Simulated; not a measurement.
# Os(0001) with 2 layers of random Os-W, 2x2: scattering by chemical disorder, part 2 of 2

Wanted: resistance against the alloy's length, first Os(0001) with 2 layers of random Os-W, 2x2.

unnamed code; plane-wave DFT, PBE, PAW files; ballistic transport by layer matching (Landauer), zero bias; PAW set soft_1.

So far. Step 3 (With 6 alloy layers): Over the solved energies the transmission per spin lies between 1.73 and 1.81, out of 4.53 channels of the lead on average (up to 4.55). The log calls the step of a lead's potential too much.

## Step 4: With 10 alloy layers

In 10 layers a share of 0.75 of the sites is given to W at random. A fresh draw is used; the growth of the resistance with length is what counts.

System of this step: Os(0001) with 10 layers of random Os-W, 2x2. The cell holds 80 atoms: 50 Os and 30 W. Cell: a = 5.468 Å, b = 5.468 Å, c = 43.197 Å, α = 90.0°, β = 90.0°, γ = 120.0°. It derives from Os. Regions: lead, 40 atoms (40 Os); scattering region, 40 atoms (30 W and 10 Os). The structure is stacked along c, and the current runs across the ab planes.

Contents of input.yaml:

```yaml
crystal:
  lattice:
    - [5.4682, 0.0, 0.0]
    - [-2.7341, 4.735600113, 0.0]
    - [0.0, 0.0, 43.197]
  atoms:
    - { symbol: Os, position: [0.1666666667, 0.3333333333, 0.025] }
    - { symbol: Os, position: [0.1666666667, 0.8333333333, 0.025] }
    - { symbol: Os, position: [0.6666666667, 0.3333333333, 0.025] }
    - { symbol: Os, position: [0.6666666667, 0.8333333333, 0.025] }
    - { symbol: Os, position: [0.3333333333, 0.1666666667, 0.075] }
    - { symbol: Os, position: [0.3333333333, 0.6666666667, 0.075] }
    - { symbol: Os, position: [0.8333333333, 0.1666666667, 0.075] }
    - { symbol: Os, position: [0.8333333333, 0.6666666667, 0.075] }
    - { symbol: Os, position: [0.1666666667, 0.3333333333, 0.125] }
    - { symbol: Os, position: [0.1666666667, 0.8333333333, 0.125] }
    - { symbol: Os, position: [0.6666666667, 0.3333333333, 0.125] }
    - { symbol: Os, position: [0.6666666667, 0.8333333333, 0.125] }
    - { symbol: Os, position: [0.3333333333, 0.1666666667, 0.175] }
    - { symbol: Os, position: [0.3333333333, 0.6666666667, 0.175] }
    - { symbol: Os, position: [0.8333333333, 0.1666666667, 0.175] }
    - { symbol: Os, position: [0.8333333333, 0.6666666667, 0.175] }
    - { symbol: Os, position: [0.1666666667, 0.3333333333, 0.225] }
    - { symbol: Os, position: [0.1666666667, 0.8333333333, 0.225] }
    - { symbol: Os, position: [0.6666666667, 0.3333333333, 0.225] }
    - { symbol: Os, position: [0.6666666667, 0.8333333333, 0.225] }
    - { symbol: W, position: [0.3333333333, 0.1666666667, 0.275] }
    - { symbol: W, position: [0.3333333333, 0.6666666667, 0.275] }
    - { symbol: W, position: [0.8333333333, 0.1666666667, 0.275] }
    - { symbol: W, position: [0.8333333333, 0.6666666667, 0.275] }
    - { symbol: W, position: [0.1666666667, 0.3333333333, 0.325] }
    - { symbol: W, position: [0.1666666667, 0.8333333333, 0.325] }
    - { symbol: W, position: [0.6666666667, 0.3333333333, 0.325] }
    - { symbol: Os, position: [0.6666666667, 0.8333333333, 0.325] }
    - { symbol: W, position: [0.3333333333, 0.1666666667, 0.375] }
    - { symbol: Os, position: [0.3333333333, 0.6666666667, 0.375] }
    - { symbol: W, position: [0.8333333333, 0.1666666667, 0.375] }
    - { symbol: W, position: [0.8333333333, 0.6666666667, 0.375] }
    - { symbol: W, position: [0.1666666667, 0.3333333333, 0.425] }
    - { symbol: W, position: [0.1666666667, 0.8333333333, 0.425] }
    - { symbol: W, position: [0.6666666667, 0.3333333333, 0.425] }
    - { symbol: W, position: [0.6666666667, 0.8333333333, 0.425] }
    - { symbol: W, position: [0.3333333333, 0.1666666667, 0.475] }
    - { symbol: W, position: [0.3333333333, 0.6666666667, 0.475] }
    - { symbol: Os, position: [0.8333333333, 0.1666666667, 0.475] }
    - { symbol: W, position: [0.8333333333, 0.6666666667, 0.475] }
    - { symbol: W, position: [0.1666666667, 0.3333333333, 0.525] }
    - { symbol: W, position: [0.1666666667, 0.8333333333, 0.525] }
    - { symbol: W, position: [0.6666666667, 0.3333333333, 0.525] }
    - { symbol: Os, position: [0.6666666667, 0.8333333333, 0.525] }
    - { symbol: Os, position: [0.3333333333, 0.1666666667, 0.575] }
    - { symbol: Os, position: [0.3333333333, 0.6666666667, 0.575] }
    - { symbol: W, position: [0.8333333333, 0.1666666667, 0.575] }
    - { symbol: W, position: [0.8333333333, 0.6666666667, 0.575] }
    - { symbol: Os, position: [0.1666666667, 0.3333333333, 0.625] }
    - { symbol: W, position: [0.1666666667, 0.8333333333, 0.625] }
    - { symbol: W, position: [0.6666666667, 0.3333333333, 0.625] }
    - { symbol: W, position: [0.6666666667, 0.8333333333, 0.625] }
    - { symbol: W, position: [0.3333333333, 0.1666666667, 0.675] }
    - { symbol: W, position: [0.3333333333, 0.6666666667, 0.675] }
    - { symbol: W, position: [0.8333333333, 0.1666666667, 0.675] }
    - { symbol: W, position: [0.8333333333, 0.6666666667, 0.675] }
    - { symbol: Os, position: [0.1666666667, 0.3333333333, 0.725] }
    - { symbol: Os, position: [0.1666666667, 0.8333333333, 0.725] }
    - { symbol: Os, position: [0.6666666667, 0.3333333333, 0.725] }
    - { symbol: W, position: [0.6666666667, 0.8333333333, 0.725] }
    - { symbol: Os, position: [0.3333333333, 0.1666666667, 0.775] }
    - { symbol: Os, position: [0.3333333333, 0.6666666667, 0.775] }
    - { symbol: Os, position: [0.8333333333, 0.1666666667, 0.775] }
    - { symbol: Os, position: [0.8333333333, 0.6666666667, 0.775] }
    - { symbol: Os, position: [0.1666666667, 0.3333333333, 0.825] }
    - { symbol: Os, position: [0.1666666667, 0.8333333333, 0.825] }
    - { symbol: Os, position: [0.6666666667, 0.3333333333, 0.825] }
    - { symbol: Os, position: [0.6666666667, 0.8333333333, 0.825] }
    - { symbol: Os, position: [0.3333333333, 0.1666666667, 0.875] }
    - { symbol: Os, position: [0.3333333333, 0.6666666667, 0.875] }
    - { symbol: Os, position: [0.8333333333, 0.1666666667, 0.875] }
    - { symbol: Os, position: [0.8333333333, 0.6666666667, 0.875] }
    - { symbol: Os, position: [0.1666666667, 0.3333333333, 0.925] }
    - { symbol: Os, position: [0.1666666667, 0.8333333333, 0.925] }
    - { symbol: Os, position: [0.6666666667, 0.3333333333, 0.925] }
    - { symbol: Os, position: [0.6666666667, 0.8333333333, 0.925] }
    - { symbol: Os, position: [0.3333333333, 0.1666666667, 0.975] }
    - { symbol: Os, position: [0.3333333333, 0.6666666667, 0.975] }
    - { symbol: Os, position: [0.8333333333, 0.1666666667, 0.975] }
    - { symbol: Os, position: [0.8333333333, 0.6666666667, 0.975] }
kpoints:
  mp_grid: { grid: [5, 5, 1] }
hamiltonian:
  xc: pbe
  pseudopotentials: { kind: paw, paw: { folder: soft_1 } }
scf:
  occupations: { method: fermi_dirac, width: 0.1 }
output:
  transmission:
    leads: [[0, 8]]
    kmesh: [10, 10]
    e_range: [-0.05, 0.05]
    de: 0.05
  write_potential: true
  write_density: true
  volumetric_format: npy
```

Run with:

```console
> dft run input.yaml --threads 4 --pin off --max-ram 15360MiB --backend cpu --events-out ev --progress --plain --runs-dir out
```

Numbers of over 12 decimals in the logs are rounded to 6 here.

What it wrote:

```text
[...]
Crystal: 80 atoms, lattice volume = 1118.595 Å³
Basis set: ecut = 420 eV, 21739 PW (Γ)
Bands: 732, of which v1, the nominal top of the filled ones, is band 610 counted from 1 (609 counted from 0)
Symmetry: 1 space group operations
[...]
k-points: 13 of 25 (time reversal used)
[...]
SCF iter   1: F=—  HF=-880873.048009 eV  |F-HF|=—  |Δ(HF+E_count)|=         —  Δρ=7.15e-2  dr2=3.98e3  ethr=3.10e-3  ⟨swp⟩=5.0  Hψ=30124  notcnv=0  defer=102
[...]
SCF iter  11: F=-880851.192225 eV  HF=-880851.192225 eV  |F-HF|=1.51e-9  |Δ(HF+E_count)|=   1.40e-9  Δρ=1.14e-7  dr2=1.46e-9  ethr=6.35e-12  ⟨swp⟩=1.0  Hψ=18722  notcnv=0
SCF 1 converged in 11 iterations: F = -880851.192225 eV  dr2 = 1.46e-9
[...]
transmission: 387 of 3848 steps passed
transmission: 772 of 3848 steps passed
[...]
transmission: 3848 of 3848 steps passed
SCF converged after 11 iterations
Free energy (F): -880851.192225 eV
[...]
Internal energy: -880848.981965 eV  (E = F + TS)
E sigma→0 (E₀):  -880850.087095 eV
Entropy (-TS):   -2.210260 eV (-27.628 meV/atom)
Fermi energy:    25.700246 eV
[...]
--- Band table (eV; the first three rows and the last of 13) ---
  k-point 0: bands = [... 606 lower, 26.3073, 26.3388, 26.3739, 26.3952, 26.4149, 26.4587, 26.4771, 26.4873, ... 118 higher]
  k-point 1: bands = [... 606 lower, 25.8809, 25.9040, 25.9511, 25.9840, 26.0485, 26.0788, 26.1059, 26.1142, ... 118 higher]
  k-point 2: bands = [... 606 lower, 25.4684, 25.4929, 25.5104, 25.5130, 25.5557, 25.5732, 25.6195, 25.6232, ... 118 higher]
  k-point 12: bands = [... 606 lower, 25.4963, 25.5131, 25.5683, 25.5920, 25.6401, 25.6613, 25.7304, 25.7855, ... 118 higher]
--- Transmission ---
  basis      : 223 plane waves across, 74 finite elements along
  points     : 52, standing for a mesh of 10 x 10
[...]
channels       : 4.510000e0 a spin
[...]
junction   : crystal 0 to crystal 0, 0.70 to 39.58 Å
    transmission   : 1.524608e0 a spin
[...]
```

Wall time 35 min (4 threads of Arm Neoverse V1, shared host); peak memory 8.4 GiB; 2.2 h of CPU time.

This step gave:

- free energy: -880851.1922 eV
- energy at zero smearing: -880850.0871 eV
- Fermi energy: 25.70 eV
- transmission per spin nearest the Fermi level: 1.525
- open channels per spin nearest the Fermi level: 4.51
- step of the lead's potential: 22.2 meV

Per spin. The transmission, zone mean by energy, zero at the Fermi level:

```
energy (eV)  transmission, zone mean
    -0.0500                     1.44
     0.0000                     1.52
     0.0500                     1.57
```

Over the solved energies the transmission per spin lies between 1.44 and 1.57, out of 4.52 channels of the lead on average (up to 4.55).

## Step 5: Resistance against length

This step: plane-wave DFT, PBE, PAW files; ballistic transport by layer matching (Landauer), zero bias; residual resistivity from the slope of the area resistance, atoms on the host's lattice; PAW set soft_1.

Numbers from this step:

```
resistivity           : 58.45 µΩ cm
intercept             : 0.2657 fΩ m²
scatter about the fit : 0.08086 fΩ m²
```

Resistance, by row:

| run | length (Å) | T | channels N | RA (fΩ m²) |
| --- | --- | --- | --- | --- |
| n2 | 4.32 | 2.789 | 4.533 | 0.4611 |
| n6 | 12.96 | 1.783 | 4.533 | 1.138 |
| n10 | 21.6 | 1.512 | 4.52 | 1.471 |

The area resistance by length of the alloy:

```csv
length of the alloy (Å),area resistance (fΩ m²)
4.32,0.461
12.96,1.14
21.60,1.47
```

The area resistance goes from 0.46 to 1.5 fΩ m² between 4.3 and 21.6 Å, a slope of 58 µΩ cm.

By hand from the end points: (1.471 − 0.4611) fΩ m² / (21.60 − 4.32) Å = 58 µΩ cm, since 1 fΩ m² per Å is 1000 µΩ cm.

## Step 6: Outcome

```json
{
  "resistivity from the slope": "58.5 µΩ cm",
  "area resistance over 4.32 Å": "0.461 fΩ m²",
  "area resistance over 13.0 Å": "1.14 fΩ m²",
  "area resistance over 21.6 Å": "1.47 fΩ m²"
}
```

In words: The slope gives 58 µΩ cm. The points scatter by 0.081 fΩ m² about the line, with one random draw a length in a 2x2 cell, so the slope is a rough value. Read with a model of isotropic scattering on a spherical Fermi surface and the lead's 1.4×10¹⁵ S/m², this slope means a mean free path near 9.6 Å (a rough figure, since the alloy's own channel count differs); over these lengths the model's slope is within 3 % of its bulk resistivity. The atoms sit on the host's lattice, so scattering by size misfit is left out. With 75 % of W, whose own structure is another, this is a hypothetical phase. Spin-orbit coupling is left out, which matters for Os and W. A lead's potential steps by up to 49 meV from period to period, which the log calls too much, so longer leads could move the result.

[Logs are printed without paths, hosts, clocks, repeated set-up lines and the standing remarks that a program may print on its own settings, such as how far it seeks lower states.]

[Hosts, paths, dates, database ids (printed as entryN), source tags and the programs' standing remarks are cut or masked in the printed files.]
